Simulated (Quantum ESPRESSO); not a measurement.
# Simulated XPS, UPS and emission spectra of Na3AsBr6, part 7 of 11

Wanted: projected DOS of Na3AsBr6, weighted into photoemission and X-ray emission spectra, at several levels of theory.

Quantum ESPRESSO 7.5; DFT, PBE, plane waves, ultrasoft GBRV pseudopotentials, scalar-relativistic (the session's first sound run).

So far. Step 5 (The base run: bands): On this path the gap is indirect, 2.48 eV, with the valence top at W and the conduction bottom at L. The least direct gap is 2.70 eV. Step 6 (With spin–orbit coupling: self-consistent run): The run ends at a pressure of -0.06 GPa, with forces up to 0.0052 eV/Å.

## (8) Projected DOS and spectra

Level of this step: DFT, PBE, plane waves, norm-conserving PseudoDojo pseudopotentials, with spin-orbit coupling (Quantum ESPRESSO).

projwfc.x splits the states by atom and shell, which the spectra need, since each shell has its own cross section.

File projwfc.in:

```
&projwfc
  prefix = 'pes'
  outdir = './tmp'
  filpdos = 'pes'
  ngauss = 0
  degauss = 0.00588
  DeltaE = 0.05
  Emin = -27.06
  Emax = 14.94
/
```

Started as:

```sh
$ OMP_NUM_THREADS=1 mpirun -n 4 projwfc.x -nk 4 -in projwfc.in > projwfc.out
```

The program printed:

```text
[banner, memory and clock lines left out]
Program PROJWFC v.7.5 starts

          URL

     ./tmp/pes.save/

     IMPORTANT: XC functional enforced from input :
     Exchange-correlation= PBE
                           (   1   4   3   4   0   0   0)
     Any further DFT definition will be discarded
     Please, verify this is what you really want

     G-vector sticks info

     Gaussian broadening (read from input): ngauss,degauss=   0    0.005880

     Calling projwave ....

  Problem Sizes
  natomwfc =           96
  nbnd     =          132
  nkstot   =           16
  npwx     =        31476
  nkb      =          280

     Atomic states used for projection
     (read from pseudopotential files):

     state #   1: atom   1 (Br ), wfc  1 (l=0 j=0.5 m_j=-0.5)
     state #   2: atom   1 (Br ), wfc  1 (l=0 j=0.5 m_j= 0.5)
     state #   3: atom   1 (Br ), wfc  2 (l=1 j=1.5 m_j=-1.5)
     state #   4: atom   1 (Br ), wfc  2 (l=1 j=1.5 m_j=-0.5)
     state #   5: atom   1 (Br ), wfc  2 (l=1 j=1.5 m_j= 0.5)
     state #   6: atom   1 (Br ), wfc  2 (l=1 j=1.5 m_j= 1.5)
     state #   7: atom   1 (Br ), wfc  3 (l=1 j=0.5 m_j=-0.5)
     state #   8: atom   1 (Br ), wfc  3 (l=1 j=0.5 m_j= 0.5)
     state #   9: atom   2 (Br ), wfc  1 (l=0 j=0.5 m_j=-0.5)
     state #  10: atom   2 (Br ), wfc  1 (l=0 j=0.5 m_j= 0.5)
     state #  11: atom   2 (Br ), wfc  2 (l=1 j=1.5 m_j=-1.5)
     state #  12: atom   2 (Br ), wfc  2 (l=1 j=1.5 m_j=-0.5)
     state #  13: atom   2 (Br ), wfc  2 (l=1 j=1.5 m_j= 0.5)
     state #  14: atom   2 (Br ), wfc  2 (l=1 j=1.5 m_j= 1.5)
     state #  15: atom   2 (Br ), wfc  3 (l=1 j=0.5 m_j=-0.5)
     state #  16: atom   2 (Br ), wfc  3 (l=1 j=0.5 m_j= 0.5)
     state #  17: atom   3 (Br ), wfc  1 (l=0 j=0.5 m_j=-0.5)
     state #  18: atom   3 (Br ), wfc  1 (l=0 j=0.5 m_j= 0.5)
     state #  19: atom   3 (Br ), wfc  2 (l=1 j=1.5 m_j=-1.5)
     state #  20: atom   3 (Br ), wfc  2 (l=1 j=1.5 m_j=-0.5)
     state #  21: atom   3 (Br ), wfc  2 (l=1 j=1.5 m_j= 0.5)
     state #  22: atom   3 (Br ), wfc  2 (l=1 j=1.5 m_j= 1.5)
     state #  23: atom   3 (Br ), wfc  3 (l=1 j=0.5 m_j=-0.5)
     state #  24: atom   3 (Br ), wfc  3 (l=1 j=0.5 m_j= 0.5)
     state #  25: atom   4 (Br ), wfc  1 (l=0 j=0.5 m_j=-0.5)
     state #  26: atom   4 (Br ), wfc  1 (l=0 j=0.5 m_j= 0.5)
     state #  27: atom   4 (Br ), wfc  2 (l=1 j=1.5 m_j=-1.5)
     state #  28: atom   4 (Br ), wfc  2 (l=1 j=1.5 m_j=-0.5)
     state #  29: atom   4 (Br ), wfc  2 (l=1 j=1.5 m_j= 0.5)
     state #  30: atom   4 (Br ), wfc  2 (l=1 j=1.5 m_j= 1.5)
     state #  31: atom   4 (Br ), wfc  3 (l=1 j=0.5 m_j=-0.5)
     state #  32: atom   4 (Br ), wfc  3 (l=1 j=0.5 m_j= 0.5)
     state #  33: atom   5 (Br ), wfc  1 (l=0 j=0.5 m_j=-0.5)
     state #  34: atom   5 (Br ), wfc  1 (l=0 j=0.5 m_j= 0.5)
     state #  35: atom   5 (Br ), wfc  2 (l=1 j=1.5 m_j=-1.5)
     state #  36: atom   5 (Br ), wfc  2 (l=1 j=1.5 m_j=-0.5)
     state #  37: atom   5 (Br ), wfc  2 (l=1 j=1.5 m_j= 0.5)
     state #  38: atom   5 (Br ), wfc  2 (l=1 j=1.5 m_j= 1.5)
     state #  39: atom   5 (Br ), wfc  3 (l=1 j=0.5 m_j=-0.5)
     state #  40: atom   5 (Br ), wfc  3 (l=1 j=0.5 m_j= 0.5)
     state #  41: atom   6 (Br ), wfc  1 (l=0 j=0.5 m_j=-0.5)
     state #  42: atom   6 (Br ), wfc  1 (l=0 j=0.5 m_j= 0.5)
     state #  43: atom   6 (Br ), wfc  2 (l=1 j=1.5 m_j=-1.5)
     state #  44: atom   6 (Br ), wfc  2 (l=1 j=1.5 m_j=-0.5)
     state #  45: atom   6 (Br ), wfc  2 (l=1 j=1.5 m_j= 0.5)
     state #  46: atom   6 (Br ), wfc  2 (l=1 j=1.5 m_j= 1.5)
     state #  47: atom   6 (Br ), wfc  3 (l=1 j=0.5 m_j=-0.5)
     state #  48: atom   6 (Br ), wfc  3 (l=1 j=0.5 m_j= 0.5)
     state #  49: atom   7 (As ), wfc  1 (l=2 j=2.5 m_j=-2.5)
     state #  50: atom   7 (As ), wfc  1 (l=2 j=2.5 m_j=-1.5)
     state #  51: atom   7 (As ), wfc  1 (l=2 j=2.5 m_j=-0.5)
     state #  52: atom   7 (As ), wfc  1 (l=2 j=2.5 m_j= 0.5)
     state #  53: atom   7 (As ), wfc  1 (l=2 j=2.5 m_j= 1.5)
     state #  54: atom   7 (As ), wfc  1 (l=2 j=2.5 m_j= 2.5)
     state #  55: atom   7 (As ), wfc  2 (l=2 j=1.5 m_j=-1.5)
     state #  56: atom   7 (As ), wfc  2 (l=2 j=1.5 m_j=-0.5)
     state #  57: atom   7 (As ), wfc  2 (l=2 j=1.5 m_j= 0.5)
     state #  58: atom   7 (As ), wfc  2 (l=2 j=1.5 m_j= 1.5)
     state #  59: atom   7 (As ), wfc  3 (l=0 j=0.5 m_j=-0.5)
     state #  60: atom   7 (As ), wfc  3 (l=0 j=0.5 m_j= 0.5)
     state #  61: atom   7 (As ), wfc  4 (l=1 j=1.5 m_j=-1.5)
     state #  62: atom   7 (As ), wfc  4 (l=1 j=1.5 m_j=-0.5)
     state #  63: atom   7 (As ), wfc  4 (l=1 j=1.5 m_j= 0.5)
     state #  64: atom   7 (As ), wfc  4 (l=1 j=1.5 m_j= 1.5)
     state #  65: atom   7 (As ), wfc  5 (l=1 j=0.5 m_j=-0.5)
     state #  66: atom   7 (As ), wfc  5 (l=1 j=0.5 m_j= 0.5)
     state #  67: atom   8 (Na ), wfc  1 (l=0 j=0.5 m_j=-0.5)
     state #  68: atom   8 (Na ), wfc  1 (l=0 j=0.5 m_j= 0.5)
     state #  69: atom   8 (Na ), wfc  2 (l=1 j=1.5 m_j=-1.5)
     state #  70: atom   8 (Na ), wfc  2 (l=1 j=1.5 m_j=-0.5)
     state #  71: atom   8 (Na ), wfc  2 (l=1 j=1.5 m_j= 0.5)
     state #  72: atom   8 (Na ), wfc  2 (l=1 j=1.5 m_j= 1.5)
     state #  73: atom   8 (Na ), wfc  3 (l=1 j=0.5 m_j=-0.5)
     state #  74: atom   8 (Na ), wfc  3 (l=1 j=0.5 m_j= 0.5)
     state #  75: atom   8 (Na ), wfc  4 (l=0 j=0.5 m_j=-0.5)
     state #  76: atom   8 (Na ), wfc  4 (l=0 j=0.5 m_j= 0.5)
     state #  77: atom   9 (Na ), wfc  1 (l=0 j=0.5 m_j=-0.5)
     state #  78: atom   9 (Na ), wfc  1 (l=0 j=0.5 m_j= 0.5)
     state #  79: atom   9 (Na ), wfc  2 (l=1 j=1.5 m_j=-1.5)
     state #  80: atom   9 (Na ), wfc  2 (l=1 j=1.5 m_j=-0.5)
     state #  81: atom   9 (Na ), wfc  2 (l=1 j=1.5 m_j= 0.5)
     state #  82: atom   9 (Na ), wfc  2 (l=1 j=1.5 m_j= 1.5)
     state #  83: atom   9 (Na ), wfc  3 (l=1 j=0.5 m_j=-0.5)
     state #  84: atom   9 (Na ), wfc  3 (l=1 j=0.5 m_j= 0.5)
     state #  85: atom   9 (Na ), wfc  4 (l=0 j=0.5 m_j=-0.5)
     state #  86: atom   9 (Na ), wfc  4 (l=0 j=0.5 m_j= 0.5)
     state #  87: atom  10 (Na ), wfc  1 (l=0 j=0.5 m_j=-0.5)
     state #  88: atom  10 (Na ), wfc  1 (l=0 j=0.5 m_j= 0.5)
     state #  89: atom  10 (Na ), wfc  2 (l=1 j=1.5 m_j=-1.5)
     state #  90: atom  10 (Na ), wfc  2 (l=1 j=1.5 m_j=-0.5)
     state #  91: atom  10 (Na ), wfc  2 (l=1 j=1.5 m_j= 0.5)
     state #  92: atom  10 (Na ), wfc  2 (l=1 j=1.5 m_j= 1.5)
     state #  93: atom  10 (Na ), wfc  3 (l=1 j=0.5 m_j=-0.5)
     state #  94: atom  10 (Na ), wfc  3 (l=1 j=0.5 m_j= 0.5)
     state #  95: atom  10 (Na ), wfc  4 (l=0 j=0.5 m_j=-0.5)
     state #  96: atom  10 (Na ), wfc  4 (l=0 j=0.5 m_j= 0.5)

 k =   0.0000000000  0.0000000000  0.0000000000
==== e(   1) =   -50.51586 eV ====
[...]
+0.078*[#  18]+0.078*[#  25]+0.078*[#  26]+0.078*[#  33]+0.078*[#  34]
          +0.078*[#  41]+0.078*[#  42]+0.016*[#  61]+0.016*[#  62]+0.016*[#  63]
          +0.016*[#  64]
[...]
+0.083*[#  41]+0.083*[#  42]
[...]
+0.083*[#  41]+0.083*[#  42]
[...]
+0.083*[#  41]+0.083*[#  42]
[...]
+0.083*[#  41]+0.083*[#  42]
[...]
+0.002*[#  35]+0.002*[#  38]
[...]
+0.002*[#  35]+0.002*[#  38]
[...]
+0.002*[#  41]+0.002*[#  42]
[...]
+0.002*[#  41]+0.002*[#  42]
[...]
+0.002*[#  41]+0.002*[#  42]
[...]
+0.002*[#  41]+0.002*[#  42]
[...]
+0.013*[#  37]
[...]
+0.013*[#  37]
[...]
+0.013*[#  37]
[...]
+0.013*[#  37]
[...]
+0.021*[#   4]+0.021*[#   5]+0.021*[#  36]+0.021*[#  37]
[...]
+0.021*[#   4]+0.021*[#   5]+0.021*[#  36]+0.021*[#  37]
[...]
+0.002*[#  41]+0.002*[#  42]
[...]
+0.002*[#  41]+0.002*[#  42]
[...]
+0.020*[#  48]
[...]
+0.020*[#  48]
[...]
+0.001*[#   6]+0.001*[#  35]+0.001*[#  38]
[...]
+0.001*[#   6]+0.001*[#  35]+0.001*[#  38]
[...]
+0.021*[#   4]+0.021*[#   5]+0.021*[#  36]+0.021*[#  37]
[...]
+0.021*[#   4]+0.021*[#   5]+0.021*[#  36]+0.021*[#  37]
[...]
+0.006*[#  62]+0.006*[#  63]+0.006*[#  64]
[...]
+0.006*[#  62]+0.006*[#  63]+0.006*[#  64]
[...]
+0.006*[#  62]+0.006*[#  63]+0.006*[#  64]
[...]
+0.006*[#  62]+0.006*[#  63]+0.006*[#  64]
[...]
+0.003*[#  41]+0.003*[#  42]
[...]
+0.003*[#  41]+0.003*[#  42]
[...]
+0.003*[#  35]+0.003*[#  38]
[...]
+0.003*[#  41]+0.003*[#  42]
[...]
+0.002*[#  38]+0.001*[#  67]+0.001*[#  68]
[...]
+0.002*[#  38]+0.001*[#  67]+0.001*[#  68]
[...]
psi = 0.002*[#  65]+0.002*[#  66]
[...]
psi = 0.002*[#  65]+0.002*[#  66]
[...]
psi = 0.004*[#  65]+0.004*[#  66]
[...]
psi = 0.004*[#  65]+0.004*[#  66]
[...]
k =   0.1178511302  0.1178511302 -0.1178511302
[...]
psi = 0.498*[#  67]+0.498*[#  68]
[...]
psi = 0.498*[#  67]+0.498*[#  68]
[...]
psi = 0.499*[#  73]+0.499*[#  74]
[...]
psi = 0.499*[#  73]+0.499*[#  74]
[...]
psi = 0.249*[#  69]+0.249*[#  70]+0.249*[#  71]+0.249*[#  72]
[...]
psi = 0.249*[#  69]+0.249*[#  70]+0.249*[#  71]+0.249*[#  72]
[...]
psi = 0.249*[#  69]+0.249*[#  70]+0.249*[#  71]+0.249*[#  72]
[...]
psi = 0.249*[#  69]+0.249*[#  70]+0.249*[#  71]+0.249*[#  72]
[...]
+0.001*[#   4]+0.001*[#   5]+0.001*[#  36]+0.001*[#  37]
[...]
+0.001*[#   4]+0.001*[#   5]+0.001*[#  36]+0.001*[#  37]
[...]
+0.002*[#  33]+0.002*[#  34]+0.002*[#  41]+0.002*[#  42]
[...]
+0.002*[#  33]+0.002*[#  34]+0.002*[#  41]+0.002*[#  42]
[...]
+0.003*[#  96]+0.003*[#  75]+0.003*[#  76]
[...]
+0.003*[#  96]+0.003*[#  75]+0.003*[#  76]
[...]
+0.007*[#  48]
[...]
+0.009*[#  48]
[...]
+0.009*[#  48]
[...]
+0.004*[#  42]+0.001*[#  59]+0.001*[#  60]
[...]
+0.004*[#  42]+0.001*[#  59]+0.001*[#  60]
[...]
psi = 0.226*[#  85]+0.226*[#  86]+0.226*[#  95]+0.226*[#  96]
[...]
psi = 0.226*[#  85]+0.226*[#  86]+0.226*[#  95]+0.226*[#  96]
[...]
psi = 0.003*[#  85]+0.003*[#  86]+0.003*[#  95]+0.003*[#  96]
[...]
psi = 0.003*[#  85]+0.003*[#  86]+0.003*[#  95]+0.003*[#  96]
[...]
+0.004*[#  76]
[...]
[... cut ...]
   5]
[...]
+0.001*[#  42]
[...]
+0.001*[#  42]
[...]
+0.002*[#  33]+0.002*[#  34]+0.002*[#  41]+0.002*[#  42]
[...]
+0.002*[#  33]+0.002*[#  34]+0.002*[#  41]+0.002*[#  42]
[...]
+0.003*[#  33]+0.003*[#  34]+0.003*[#  41]+0.003*[#  42]
[...]
+0.003*[#  33]+0.003*[#  34]+0.003*[#  41]+0.003*[#  42]
[...]
+0.004*[#  75]+0.004*[#  76]
[...]
+0.004*[#  75]+0.004*[#  76]
[...]
+0.001*[#  62]+0.001*[#  63]+0.001*[#  64]
[...]
+0.001*[#  62]+0.001*[#  63]+0.001*[#  64]
[...]
+0.002*[#  75]+0.002*[#  76]
[...]
+0.002*[#  75]+0.002*[#  76]
[...]
+0.001*[#  75]+0.001*[#  76]
[...]
+0.001*[#  75]+0.001*[#  76]
[...]
psi = 0.034*[#   7]+0.034*[#   8]+0.034*[#  15]+0.034*[#  16]+0.034*[#  23]
[...]
|psi|^2 = 0.991
==== e(  68) =     0.22854 eV ====
     psi = 0.034*[#   7]+0.034*[#   8]+0.034*[#  15]+0.034*[#  16]+0.034*[#  23]
[...]
|psi|^2 = 0.991
==== e(  69) =     0.29461 eV ====
     psi = 0.038*[#   3]+0.038*[#   6]+0.038*[#  35]+0.038*[#  38]+0.034*[#  28]
[...]
+0.019*[#  37]
    |psi|^2 = 0.992
==== e(  70) =     0.29461 eV ====
     psi = 0.038*[#   3]+0.038*[#   6]+0.038*[#  35]+0.038*[#  38]+0.034*[#  28]
[...]
+0.019*[#  37]
    |psi|^2 = 0.992
==== e(  71) =     0.39462 eV ====
     psi = 0.035*[#  28]+0.035*[#  29]+0.035*[#  44]+0.035*[#  45]+0.034*[#   3]
[...]
+0.001*[#  59]+0.001*[#  60]
    |psi|^2 = 0.992
==== e(  72) =     0.39462 eV ====
     psi = 0.035*[#  28]+0.035*[#  29]+0.035*[#  44]+0.035*[#  45]+0.034*[#   3]
[...]
+0.001*[#  59]+0.001*[#  60]
    |psi|^2 = 0.992
==== e(  73) =     0.49159 eV ====
     psi = 0.051*[#   7]+0.051*[#   8]+0.051*[#  15]+0.051*[#  16]+0.051*[#  23]
[...]
+0.014*[#  13]+0.014*[#  20]+0.014*[#  21]+0.013*[#   4]+0.013*[#   5]
          +0.013*[#  36]+0.013*[#  37]+0.011*[#  27]+0.011*[#  30]+0.011*[#  43]
          +0.011*[#  46]+0.004*[#  59]+0.004*[#  60]
    |psi|^2 = 0.994
==== e(  74) =     0.49159 eV ====
     psi = 0.051*[#   7]+0.051*[#   8]+0.051*[#  15]+0.051*[#  16]+0.051*[#  23]
          +0.051*[#  24]+0.051*[#  31]+0.051*[#  32]+0.051*[#  39]+0.051*[#  40]
          +0.051*[#  47]+0.051*[#  48]+0.019*[#  28]+0.019*[#  29]+0.019*[#  44]
          +0.019*[#  45]+0.018*[#   3]+0.018*[#   6]+0.018*[#  35]+0.018*[#  38]
          +0.017*[#  11]+0.017*[#  14]+0.017*[#  19]+0.017*[#  22]+0.014*[#  12]
          +0.014*[#  13]+0.014*[#  20]+0.014*[#  21]+0.013*[#   4]+0.013*[#   5]
          +0.013*[#  36]+0.013*[#  37]+0.011*[#  27]+0.011*[#  30]+0.011*[#  43]
          +0.011*[#  46]+0.004*[#  59]+0.004*[#  60]
    |psi|^2 = 0.994
==== e(  75) =     0.65131 eV ====
     psi = 0.040*[#   3]+0.040*[#   6]+0.040*[#  35]+0.040*[#  38]+0.040*[#  28
```

Elapsed: 4.2 s, on 4 MPI ranks of AMD EPYC 9B45 (Zen 5), shared host.

This step gave:

```yaml
gap_from_the_dos_mesh: 2.414 eV
```

Simulated valence spectra by photon energy, shown to 13 eV, since a deeper line would dwarf them at some energies; the 100 % can be that line's tail at the edge; this run's widths, added to any smearing of the DOS itself: Gaussian 0.35 eV, Lorentzian 0.1 eV. Intensity against binding energy, zero at the valence-band maximum; values in % of the maximum within 13 eV:

| binding energy (eV) | 21.2 eV | 60 eV | 1486.7 eV | 2984.3 eV | 5950 eV |
| --- | --- | --- | --- | --- | --- |
| -1 | 0.907 | 0.941 | 0.944 | 0.893 | 0.564 |
| 0 | 29.3 | 30.3 | 31.7 | 30.6 | 19.9 |
| 1 | 98.1 | 87.8 | 98.2 | 91.7 | 56.2 |
| 2 | 58.5 | 53.7 | 58.7 | 54.8 | 33.6 |
| 3 | 3.25 | 3.27 | 3.51 | 3.30 | 2.07 |
| 4 | 18.2 | 18.2 | 20.0 | 18.7 | 11.6 |
| 5 | 0.507 | 0.669 | 0.579 | 0.556 | 0.363 |
| 6 | 0.223 | 0.430 | 0.287 | 0.287 | 0.202 |
| 7 | 0.137 | 0.406 | 0.223 | 0.238 | 0.185 |
| 8 | 0.104 | 0.516 | 0.267 | 0.309 | 0.268 |
| 9 | 0.279 | 2.80 | 1.78 | 2.24 | 2.12 |
| 10 | 0.313 | 3.40 | 2.16 | 2.74 | 2.60 |
| 11 | 0.0545 | 0.939 | 0.490 | 0.625 | 0.601 |
| 12 | - | 1.90 | 1.18 | 1.55 | 1.53 |

Spectra as before, but with a recipe of its own (widths, and in some runs the light), which changes peak heights and what is resolved: Gaussian 0.35 eV, Lorentzian 0.1 eV plus 0 times the binding energy, unpolarised light, analyser at 90°, Fermi edge at 20 K; some photon energies differ too.

Side by side:

| quantity | this run | base run | difference |
| --- | --- | --- | --- |
| gap from the DOS mesh (eV) | 2.414 | 2.483 | -0.0690 |

One result that differs is the gap from the DOS mesh, 2.41 eV against 2.48 eV.

(Continued in part 8 of 11.)

[Logs are printed without paths, hosts, clocks, repeated set-up lines and the standing remarks that a program may print on its own settings, such as how far it seeks lower states.]

[Hosts, paths, dates, database ids (printed as entryN), source tags and the programs' standing remarks are cut or masked in the printed files.]

[Maps of the electrostatic potential energy from the unnamed code leave out the sawtooth potential of an applied field or a dipole correction, so their vacuum need not be flat; work functions include it.]

[Peak lists hold at most the 14 tallest peaks of each spectrum; further lines can be left out.]
